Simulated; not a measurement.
# Ba on Ir(100): change of the work function

How does one ordered layer of Ba (hollow site) change the work function of Ir(100), and what dipole does each adsorbate carry?

Program: an electronic-structure code. Level of theory: plane-wave DFT, PBE, built-in PAW, in the first sound run; inputs show where later runs differ. Results are calculated unless marked as measured.

### Step 1. Starting point

The cell holds 4 atoms: 4 Ir. Its edges and angles: a = 2.715 Å, b = 2.715 Å, c = 23.760 Å, α = 90.0°, β = 90.0°, γ = 90.0°. Vacuum lies along c.

Structure file:

```cif
data_structure
_symmetry_space_group_name_H-M 'P 1'
_symmetry_Int_Tables_number 1
_cell_length_a 2.7153
_cell_length_b 2.7153
_cell_length_c 23.7600
_cell_angle_alpha 90.000
_cell_angle_beta 90.000
_cell_angle_gamma 90.000
_cell_volume 175.18
loop_
_atom_site_label
_atom_site_type_symbol
_atom_site_fract_x
_atom_site_fract_y
_atom_site_fract_z
_atom_site_occupancy
Ir1 Ir 0.50000 0.50000 0.37879 1
Ir2 Ir 0.00000 0.00000 0.45960 1
Ir3 Ir 0.50000 0.50000 0.54040 1
Ir4 Ir 0.00000 0.00000 0.62121 1
```

### Step 2. The clean slab

The bare slab comes first, as the zero from which every change is counted. The two lowest layers are held at bulk places and the upper ones relax. The dipole correction removes the false field that a one-sided slab makes across the periodic vacuum, so each face gets a flat vacuum level of its own.

Input file input.yaml:

```yaml
crystal:
  lattice:
    - [2.7152900398, 0.0, 0.0]
    - [0.0, 2.7152900398, 0.0]
    - [0.0, 0.0, 23.76]
  atoms:
    - { symbol: Ir, position: [0.5, 0.5, 0.3787878788] }
    - { symbol: Ir, position: [0.0, 0.0, 0.4595959596] }
    - { symbol: Ir, position: [0.5, 0.5, 0.5404040404] }
    - { symbol: Ir, position: [0.0, 0.0, 0.6212121212] }
kpoints:
  mp_grid: { grid: [11, 11, 1] }
hamiltonian:
  xc: pbe
scf:
  occupations: { method: fermi_dirac, width: 0.1 }
  convergence: { dr2_threshold: 1.0e-08 }
efield:
  axis: 3
  dipole_correction: true
  ramp_position: 0.97
  ramp_width: 0.06
relax:
  f_tol: 0.02
  max_steps: 60
  constraints: [{ sites: [0, 1] }]
output:
  write_potential: true
  write_density: true
  volumetric_format: npy
```

Started as:

```sh
$ dft run input.yaml --threads 4 --pin off --max-ram 6144MiB --backend cpu --events-out ev --progress --plain --runs-dir out
```

Numbers of over 12 decimals in the logs are rounded to 6 here.

Output:

```text
Engine: dft, aarch64-unknown-linux-gnu
Pseudopotentials: kind: paw
Pseudopotential: Ir, paw, valence charge 17, recommended cutoff 420 eV (normal), Ir.paw
Functional definition: PBE
  parameter kappa = 0.804
  parameter beta = 0.066725
  exchange = pbe_x(kappa = kappa, mu = beta*pi^2/3)
  correlation = pbe_c(beta = beta)
Crystal: 4 atoms, lattice volume = 175.178 Å³
Basis set: ecut = 420 eV, 3491 PW (Γ), exchange–correlation on 40×40×320 points (8 copies of the dense FFT grid, shifted against one another)
Bands: 41, of which v1, the nominal top of the filled ones, is band 34 counted from 1 (33 counted from 0)
Symmetry: 8 space group operations
k-points: 21 of 121
Non-local potential: Ir, projectors of the file, l = 0: 3, l = 1: 2, l = 2: 2, l = 3: 1
PAW form: soft (Blöchl's): semilocal exchange-correlation on the pseudo side does not see the compensation charge
PAW one-centre angular grid: Ir, 590 points (default); XC on 64 Gauss nodes
Initial density: superposition of atomic densities (neutral atoms: chi_scale 0, normalization atom), corrected by the library's trained network
Initial wavefunctions: pseudopotential atomic-orbital guess
Functional: x = pbe(κ = 0.804, μ = 0.219515), c = pbe(β = 0.066725)
SCF iter   1: F=—  HF=-47738.584378 eV  |F-HF|=—  |Δ(HF+E_count)|=         —  Δρ=7.02e-3  dr2=6.47e-1  ethr=1.77e-3  p=0.000 e·Å  D=3.95e-14 V/Å  ΔV_dip=-0.00 eV  dr2_dipole=9.02e-7  V_vac-E_F(+/−)=5.13/5.13 eV  ⟨swp⟩=8.0  Hψ=3854  notcnv=0
efield: sawtooth ramp at fractional position 0.9700 (set: `efield.ramp_position`, or a place that a band, a saddle search or an elastic batch's reference lends), width 0.0600; the density the first Hamiltonian is built on has a dipole p = 0.000 e·Å; the dipole correction subtracts the counter field D = 3.95e-14 V/Å, which shifts the + side's vacuum level by -0.00 eV against the − side's; the planar-averaged density in the ramp window peaks in size at 9.4e-7 e/Å³
preconditioner: auto → LDOS  [metal: Δε(μ)=0.019 eV  Ē_g=5.964 eV  σ=0.100 eV  W_gap=0.05  n_scr=28 (ndim 8)  ℏωp=16.8 eV  f_vac=0.604  D(μ)=5.51/eV (n_scr^D=38)  β→1.0]
SCF iter   2: F=—  HF=-47738.564760 eV  |F-HF|=—  |Δ(HF+E_count)|=   1.96e-2  Δρ=3.60e-3  dr2=3.62e-2  ethr=9.52e-4  p=-0.000 e·Å  D=-5.24e-5 V/Å  ΔV_dip=0.00 eV  dr2_dipole=8.06e-7  V_vac-E_F(+/−)=5.47/5.47 eV  ⟨swp⟩=2.4  Hψ=1196  notcnv=0  defer=1
SCF iter   3: F=—  HF=-47738.564211 eV  |F-HF|=—  |Δ(HF+E_count)|=   5.49e-4  Δρ=2.20e-3  dr2=2.18e-2  ethr=5.32e-5  p=-0.000 e·Å  D=-8.48e-6 V/Å  ΔV_dip=0.00 eV  dr2_dipole=7.94e-8  V_vac-E_F(+/−)=5.45/5.45 eV  ⟨swp⟩=3.1  Hψ=1782  notcnv=0  defer=1
SCF iter   4: F=—  HF=-47738.560125 eV  |F-HF|=—  |Δ(HF+E_count)|=   4.09e-3  Δρ=3.44e-4  dr2=3.36e-4  ethr=3.20e-5  p=-0.000 e·Å  D=-1.22e-5 V/Å  ΔV_dip=0.00 eV  dr2_dipole=3.89e-8  V_vac-E_F(+/−)=5.51/5.51 eV  ⟨swp⟩=2.0  Hψ=1265  notcnv=0  defer=1
SCF iter   5: F=—  HF=-47738.560137 eV  |F-HF|=—  |Δ(HF+E_count)|=   1.26e-5  Δρ=1.58e-4  dr2=1.77e-4  ethr=4.94e-7  p=-0.000 e·Å  D=-6.35e-6 V/Å  ΔV_dip=0.00 eV  dr2_dipole=6.19e-9  V_vac-E_F(+/−)=5.53/5.53 eV  ⟨swp⟩=3.0  Hψ=1658  notcnv=0  defer=1
SCF iter   6: F=—  HF=-47738.560118 eV  |F-HF|=—  |Δ(HF+E_count)|=   1.93e-5  Δρ=5.79e-5  dr2=8.80e-6  ethr=2.60e-7  p=-0.000 e·Å  D=-8.23e-7 V/Å  ΔV_dip=0.00 eV  dr2_dipole=2.86e-10  V_vac-E_F(+/−)=5.55/5.55 eV  ⟨swp⟩=2.0  Hψ=1260  notcnv=0  defer=1
SCF iter   7: F=—  HF=-47738.560160 eV  |F-HF|=—  |Δ(HF+E_count)|=   4.15e-5  Δρ=1.69e-5  dr2=6.58e-7  ethr=1.29e-8  p=-0.000 e·Å  D=-2.67e-7 V/Å  ΔV_dip=0.00 eV  dr2_dipole=1.72e-10  V_vac-E_F(+/−)=5.55/5.55 eV  ⟨swp⟩=2.8  Hψ=1533  notcnv=0  defer=1
SCF iter   8: F=—  HF=-47738.560161 eV  |F-HF|=—  |Δ(HF+E_count)|=   1.75e-6  Δρ=5.60e-6  dr2=7.29e-8  ethr=9.67e-10  p=-0.000 e·Å  D=-9.17e-8 V/Å  ΔV_dip=0.00 eV  dr2_dipole=1.41e-11  V_vac-E_F(+/−)=5.55/5.55 eV  ⟨swp⟩=2.4  Hψ=1435  notcnv=0  defer=1
SCF iter   9: F=-47738.560162 eV  HF=-47738.560161 eV  |F-HF|=1.85e-8  |Δ(HF+E_count)|=   9.74e-8  Δρ=1.56e-6  dr2=4.84e-9  ethr=1.47e-11  p=-0.000 e·Å  D=-5.29e-8 V/Å  ΔV_dip=0.00 eV  dr2_dipole=1.64e-12  V_vac-E_F(+/−)=5.55/5.55 eV  ⟨swp⟩=11.0  Hψ=6817  notcnv=0
SCF 1 converged in 9 iterations: F = -47738.560162 eV  dr2 = 4.84e-9
  greatest PAW one-centre occupation: 1.000 electrons in one spin orbital (limit 2), on the Ir atom at site 1 (counted from 0), in its partial waves of l = 0
relax step   1: F+E_penalty+E_count = -47738.56016151 eV  Δ(F+E_penalty+E_count) = +0.000e0 eV  max|allowed force component| = 8.575e-1 eV/Å  Δτ_max = 0.0000 Å  (9 SCF iters, accepted)
Initial density: handed on by an earlier stage of this run
Initial wavefunctions: those handed on with the density
iter 1 solved again at ethr=2.87e-4 eV; its pass at ethr=3.10e-3 eV (dr2=1.95e-1 eV) is discarded
SCF iter   1: F=—  HF=-47738.577530 eV  |F-HF|=—  |Δ(HF+E_count)|=         —  Δρ=5.24e-3  dr2=1.84e-1  ethr=2.87e-4  p=0.000 e·Å  D=1.70e-8 V/Å  ΔV_dip=-0.00 eV  dr2_dipole=5.01e-2  V_vac-E_F(+/−)=5.53/5.53 eV  ⟨swp⟩=2.0  Hψ=3250  notcnv=0  defer=1
efield: sawtooth ramp at fractional position 0.9700 (set: `efield.ramp_position`, or a place that a band, a saddle search or an elastic batch's reference lends), width 0.0600; the density the first Hamiltonian is built on has a dipole p = 0.000 e·Å; the dipole correction subtracts the counter field D = 1.70e-8 V/Å, which shifts the + side's vacuum level by -0.00 eV against the − side's; the planar-averaged density in the ramp window peaks in size at 5.0e-6 e/Å³
preconditioner: auto → LDOS  [metal: Δε(μ)=0.011 eV  Ē_g=6.069 eV  σ=0.100 eV  W_gap=0.03  n_scr=28 (ndim 8)  ℏωp=16.8 eV  f_vac=0.605  D(μ)=5.74/eV (n_scr^D=38)  β→1.0]
SCF iter   2: F=—  HF=-47738.577158 eV  |F-HF|=—  |Δ(HF+E_count)|=   3.73e-4  Δρ=2.77e-3  dr2=3.07e-2  ethr=2.71e-4  p=0.002 e·Å  D=2.18e-3 V/Å  ΔV_dip=-0.05 eV  dr2_dipole=1.14e-4  V_vac-E_F(+/−)=5.53/5.58 eV  ⟨swp⟩=2.0  Hψ=1377  notcnv=0  defer=1
SCF iter   3: F=—  HF=-47738.569072 eV  |F-HF|=—  |Δ(HF+E_count)|=   8.09e-3  Δρ=5.76e-4  dr2=1.57e-3  ethr=4.51e-5  p=0.001 e·Å  D=8.77e-4 V/Å  ΔV_dip=-0.02 eV  dr2_dipole=2.30e-4  V_vac-E_F(+/−)=5.56/5.58 eV  ⟨swp⟩=2.4  Hψ=1384  notcnv=0  defer=1
SCF iter   4: F=—  HF=-47738.568828 eV  |F-HF|=—  |Δ(HF+E_count)|=   2.44e-4  Δρ=1.79e-4  dr2=1.32e-4  ethr=2.31e-6  p=0.001 e·Å  D=8.01e-4 V/Å  ΔV_dip=-0.02 eV  dr2_dipole=1.18e-5  V_vac-E_F(+/−)=5.56/5.58 eV  ⟨swp⟩=2.9  Hψ=1579  notcnv=0  defer=1
[...]
SCF iter   2: F=—  HF=-47738.586947 eV  |F-HF|=—  |Δ(HF+E_count)|=   1.01e-3  Δρ=1.24e-3  dr2=7.43e-3  ethr=9.36e-5  p=-0.000 e·Å  D=-9.14e-5 V/Å  ΔV_dip=0.00 eV  dr2_dipole=4.11e-4  V_vac-E_F(+/−)=5.58/5.58 eV  ⟨swp⟩=2.0  Hψ=1370  notcnv=0  defer=1
SCF iter   3: F=—  HF=-47738.585300 eV  |F-HF|=—  |Δ(HF+E_count)|=   1.65e-3  Δρ=2.94e-4  dr2=4.73e-4  ethr=1.09e-5  p=0.000 e·Å  D=3.75e-4 V/Å  ΔV_dip=-0.01 eV  dr2_dipole=1.06e-4  V_vac-E_F(+/−)=5.57/5.58 eV  ⟨swp⟩=2.8  Hψ=1483  notcnv=0  defer=1
SCF iter   4: F=—  HF=-47738.585262 eV  |F-HF|=—  |Δ(HF+E_count)|=   3.87e-5  Δρ=8.64e-5  dr2=2.12e-5  ethr=6.96e-7  p=0.000 e·Å  D=3.21e-4 V/Å  ΔV_dip=-0.01 eV  dr2_dipole=2.28e-6  V_vac-E_F(+/−)=5.57/5.58 eV  ⟨swp⟩=2.4  Hψ=1401  notcnv=0  defer=1
SCF iter   5: F=—  HF=-47738.585282 eV  |F-HF|=—  |Δ(HF+E_count)|=   1.98e-5  Δρ=3.51e-5  dr2=1.43e-6  ethr=3.12e-8  p=0.000 e·Å  D=3.84e-4 V/Å  ΔV_dip=-0.01 eV  dr2_dipole=1.89e-9  V_vac-E_F(+/−)=5.57/5.58 eV  ⟨swp⟩=2.3  Hψ=1298  notcnv=0  defer=1
SCF iter   6: F=—  HF=-47738.585293 eV  |F-HF|=—  |Δ(HF+E_count)|=   1.10e-5  Δρ=9.20e-6  dr2=2.52e-7  ethr=2.11e-9  p=0.000 e·Å  D=4.40e-4 V/Å  ΔV_dip=-0.01 eV  dr2_dipole=2.57e-9  V_vac-E_F(+/−)=5.56/5.58 eV  ⟨swp⟩=2.2  Hψ=1520  notcnv=0  defer=1
SCF iter   7: F=—  HF=-47738.585293 eV  |F-HF|=—  |Δ(HF+E_count)|=   4.83e-7  Δρ=3.72e-6  dr2=4.57e-8  ethr=3.71e-10  p=0.000 e·Å  D=4.57e-4 V/Å  ΔV_dip=-0.01 eV  dr2_dipole=1.22e-11  V_vac-E_F(+/−)=5.56/5.57 eV  ⟨swp⟩=2.6  Hψ=1464  notcnv=0  defer=1
SCF iter   8: F=-47738.585293 eV  HF=-47738.585293 eV  |F-HF|=1.40e-8  |Δ(HF+E_count)|=   5.83e-8  Δρ=1.26e-6  dr2=5.38e-9  ethr=1.47e-11  p=0.000 e·Å  D=4.76e-4 V/Å  ΔV_dip=-0.01 eV  dr2_dipole=2.68e-10  V_vac-E_F(+/−)=5.56/5.57 eV  ⟨swp⟩=11.1  Hψ=6625  notcnv=0
SCF 3 converged in 8 iterations: F = -47738.585293 eV  dr2 = 5.38e-9
relax step   3: F+E_penalty+E_count = -47738.58529312 eV  Δ(F+E_penalty+E_count) = -1.642e-2 eV  max|allowed force component| = 3.401e-2 eV/Å  Δτ_max = 0.0287 Å  (8 SCF iters, accepted)
[...]
relax step   4: F+E_penalty+E_count = -47738.58520070 eV  Δ(F+E_penalty+E_count) = +9.242e-5 eV  max|allowed force component| = 2.848e-2 eV/Å  Δτ_max = 0.0091 Å  (7 SCF iters, rejected (line search))
SCF iter   1: F=—  HF=-47738.585387 eV  |F-HF|=—  |Δ(HF+E_count)|=         —  Δρ=3.78e-4  dr2=1.21e-3  ethr=1.42e-5  p=0.000 e·Å  D=5.01e-4 V/Å  ΔV_dip=-0.01 eV  dr2_dipole=3.97e-4  V_vac-E_F(+/−)=5.56/5.57 eV  ⟨swp⟩=2.1  Hψ=1721  notcnv=0  defer=1
efield: sawtooth ramp at fractional position 0.9700 (set: `efield.ramp_position`, or a place that a band, a saddle search or an elastic batch's reference lends), width 0.0600; the density the first Hamiltonian is built on has a dipole p = 0.000 e·Å; the dipole correction subtracts the counter field D = 5.01e-4 V/Å, which shifts the + side's vacuum level by -0.01 eV against the − side's; the planar-averaged density in the ramp window peaks in size at 4.2e-6 e/Å³
preconditioner: auto → LDOS  [metal: Δε(μ)=0.027 eV  Ē_g=6.023 eV  σ=0.100 eV  W_gap=0.07  n_scr=28 (ndim 8)  ℏωp=16.8 eV  f_vac=0.604  D(μ)=5.74/eV (n_scr^D=38)  β→1.0]
SCF iter   2: F=—  HF=-47738.585325 eV  |F-HF|=—  |Δ(HF+E_count)|=   6.21e-5  Δρ=1.09e-4  dr2=1.02e-4  ethr=1.77e-6  p=0.000 e·Å  D=4.51e-4 V/Å  ΔV_dip=-0.01 eV  dr2_dipole=2.77e-5  V_vac-E_F(+/−)=5.56/5.57 eV  ⟨swp⟩=2.0  Hψ=1367  notcnv=0  defer=1
SCF iter   3: F=—  HF=-47738.585329 eV  |F-HF|=—  |Δ(HF+E_count)|=   4.04e-6  Δρ=8.07e-5  dr2=2.26e-5  ethr=1.50e-7  p=0.000 e·Å  D=4.68e-4 V/Å  ΔV_dip=-0.01 eV  dr2_dipole=4.24e-8  V_vac-E_F(+/−)=5.56/5.57 eV  ⟨swp⟩=3.0  Hψ=1693  notcnv=0  defer=1
SCF iter   4: F=—  HF=-47738.585340 eV  |F-HF|=—  |Δ(HF+E_count)|=   1.13e-5  Δρ=1.43e-5  dr2=7.69e-7  ethr=3.33e-8  p=0.000 e·Å  D=4.52e-4 V/Å  ΔV_dip=-0.01 eV  dr2_dipole=1.37e-8  V_vac-E_F(+/−)=5.56/5.57 eV  ⟨swp⟩=2.4  Hψ=1450  notcnv=0  defer=1
SCF iter   5: F=—  HF=-47738.585351 eV  |F-HF|=—  |Δ(HF+E_count)|=   1.08e-5  Δρ=4.45e-6  dr2=3.67e-8  ethr=1.13e-9  p=0.000 e·Å  D=4.70e-4 V/Å  ΔV_dip=-0.01 eV  dr2_dipole=1.36e-9  V_vac-E_F(+/−)=5.56/5.57 eV  ⟨swp⟩=2.5  Hψ=1580  notcnv=0  defer=1
SCF iter   6: F=-47738.585351 eV  HF=-47738.585351 eV  |F-HF|=3.20e-8  |Δ(HF+E_count)|=   1.94e-7  Δρ=1.42e-6  dr2=7.63e-9  ethr=1.47e-11  p=0.000 e·Å  D=4.75e-4 V/Å  ΔV_dip=-0.01 eV  dr2_dipole=3.51e-10  V_vac-E_F(+/−)=5.56/5.57 eV  ⟨swp⟩=10.8  Hψ=6610  notcnv=0
SCF 5 converged in 6 iterations: F = -47738.585351 eV  dr2 = 7.63e-9
relax step   5: F+E_penalty+E_count = -47738.58535135 eV  Δ(F+E_penalty+E_count) = -5.823e-5 eV  max|allowed force component| = 3.086e-4 eV/Å  Δτ_max = 0.0035 Å  (6 SCF iters, accepted)
NSCF: frozen V_eff on 21 k-points
the band table was solved once a step of the walk had ended and its energy, with any forces and stress, was formed, with the checks that follow a solve (4279 applications of the Hamiltonian). They found nothing against the state; the energy, forces and stress were not computed again (output.eigenvalues in the input reference)
WARN: The output density's exchange-correlation potential varies sharply where the density is thin. Do not read a vacuum level from v_tot or v_xc, or from such a field of the output density. On a cell that repeats whose density bears no net charge and no dipole along the vacuum's axis use v_es (v_loc + v_h of the components); under efield.dipole_correction with no amplitude use v_es + v_field, which holds any externa [...]
SCF converged after 6 iterations
Free energy (F): -47738.585351 eV
Harris-Foulkes:  -47738.585351 eV  (|F-HF|=3.20e-8)
Internal energy: -47738.399720 eV  (E = F + TS)
E sigma→0 (E₀):  -47738.492536 eV
Entropy (-TS):   -0.185631 eV (-46.408 meV/atom)
Fermi energy:    4.533024 eV
Dipole field:    D = 0.000448 V/Å  (p = 0.000434 e·Å, saw-weighted, corrected)
Work function:   Φ+ = 5.5623 eV   Φ− = 5.5729 eV
Levels:          The Fermi level and band energies are counted from a zero that moves with the ramp; work functions are not
--- Per-component energies (eV) ---
  E_band       = -1742.847619
  E_kinetic    = 2485.639137
  E_local      = -108957.000603  (includes V_loc(G=0)·N_el)
  E_nonlocal   = 292.594751
  E_hartree    = 53278.981396
  E_xc         = -1067.334510
  E_vxc        = -1194.110120  (∫ρ·V_xc dr)
  E_paw        = -36893.863222  (= ΣΔE_a)
  E_vpaw       = -927.939207  (= ΣTr[D̂ρ^β])
  E_aug_tail   = 0.000225  (compensation charges beyond the density's cutoff)
  E_efield     = 0.000000  (sawtooth field / dipole correction)
  E_vefield    = -0.000236  (∫n·V_field dr)
  E_ewald      = 43122.583107
  E_smearing   = -0.185631  (= −TS)
  E_closure    = -0.000000  (closes the sum)
  Σ components = -47738.585351   (vs F -47738.585351, Δ=0.00e0)
--- Forces (eV/Å), atoms counted from 1 ---
  atom   1  Ir     0.00000000     0.00000000     0.62766888
  atom   2  Ir     0.00000000     0.00000000    -0.62706372
  atom   3  Ir    -0.00000000     0.00000000    -0.00030859
  atom   4  Ir    -0.00000000     0.00000000    -0.00027232
  max |Σ_I F_I| component: 2.42e-5 eV/Å
--- Band table (eV; the first three rows and the last of 21) ---
  k-point 0: bands = [... 30 lower, 3.1853, 3.6896, 4.3762, 4.4577, 4.4577, 4.6555, 5.3321, 5.5797, ... 3 higher]
  k-point 1: bands = [... 30 lower, 3.2180, 3.5807, 3.6199, 3.8227, 4.5951, 4.8457, 5.0581, 5.4072, ... 3 higher]
  k-point 2: bands = [... 30 lower, 3.1187, 3.3343, 3.3944, 3.4710, 4.3844, 4.6736, 4.7374, 5.3763, ... 3 higher]
  k-point 20: bands = [... 30 lower, 4.9491, 5.0186, 5.5535, 5.8362, 6.3439, 6.5302, 7.4516, 8.8027, ... 3 higher]
--- Relaxed structure (5 steps of the walk, 4 accepted, 0 SCFs on fresh bases) ---
  F+E_penalty+E_count = -47738.58535135 eV   max|allowed force component| = 3.086e-4 eV/Å
  atoms:
    - { symbol: Ir, position: [0.5, 0.5, 0.3787878788] }
    - { symbol: Ir, position: [0.0, 0.0, 0.4595959596] }
    - { symbol: Ir, position: [0.5, 0.5, 0.542406] }
    - { symbol: Ir, position: [0, 0.0, 0.620517] }
```

Wall time 22 s (4 threads of Arm Neoverse V1, shared host); peak memory 0.48 GiB.

Step by step:

```tsv
step	energy less that of the first step (eV)	largest force component (eV/Å)
1	0.0000	0.8575
2	-0.0087	0.6937
3	-0.0251	0.0340
4	-0.0250	0.0285
5	-0.0252	0.0003
```

Relaxation step 4 was tried and not accepted.

Forces are held to the 8 operations that the run works with; a distortion that breaks them can't arise in this run.

The atoms that moved most (Å):

```tsv
atom	dx	dy	dz	length
Ir3	0.000	0.000	0.048	0.048
Ir4	0.000	0.000	-0.017	0.017
```

Final coordinates:

```xyz
4
Lattice="2.7153 0.0000 0.0000 0.0000 2.7153 0.0000 0.0000 0.0000 23.7600" Properties=species:S:1:pos:R:3
Ir    1.3576    1.3576    9.0000
Ir    0.0000    0.0000   10.9200
Ir    1.3576    1.3576   12.8876
Ir    0.0000    0.0000   14.7435
```

This step gave:

```
energy at zero smearing   : -47738.4925 eV
work function, upper face : 5.562 eV
dipole along the normal   : 4.34e-4 e·Å
```

Running mean over 1.92 Å of the planar mean; the ramp of the sawtooth is left out. Electron's electrostatic potential energy less the Fermi level against z:

z (Å), electron's electrostatic potential energy less the Fermi level (eV) and a bar from the least value:
```
      3.0        5.6 ##############################
      3.5        5.6 ##############################
      4.0        5.6 ##############################
      4.5        5.6 ##############################
      5.0        5.6 ##############################
      5.5        5.6 ##############################
      6.0        5.5 ##############################
      6.5        5.4 ##############################
      7.0        4.7 #############################
      7.5        2.2 #########################
      8.0       -3.5 ################
      8.5       -9.5 #######
      9.0      -12.3 ###
      9.5      -13.0 ##
     10.0      -13.2 #
     10.5      -13.3 #
     11.0      -13.3 #
     11.5      -13.1 #
     12.0      -13.0 ##
     12.5      -13.3 #
     13.0      -13.7 #
     13.5      -14.0 
     14.0      -13.9 
     14.5      -13.2 #
     15.0      -11.5 ####
     15.5       -6.7 ###########
     16.0       -0.3 #####################
     16.5        3.9 ###########################
     17.0        5.1 #############################
     17.5        5.5 ##############################
     18.0        5.5 ##############################
     18.5        5.6 ##############################
     19.0        5.6 ##############################
     19.5        5.6 ##############################
     20.0        5.6 ##############################
     20.5        5.6 ##############################
```

The relaxation took 5 steps and lowered the energy by 0.025 eV; the largest force on the free atoms ends at 3.1e-4 eV/Å.

The work function of the upper face is 5.56 eV.

(Continued in part 2 of 4.)

[Logs are printed without paths, hosts, clocks, repeated set-up lines and the standing remarks that a program may print on its own settings, such as how far it seeks lower states.]

[Hosts, paths, dates, database ids (printed as entryN), source tags and the programs' standing remarks are cut or masked in the printed files.]

[Maps of the electrostatic potential energy from the program leave out the sawtooth potential of an applied field or a dipole correction, so their vacuum need not be flat; planar profiles and work functions include it.]
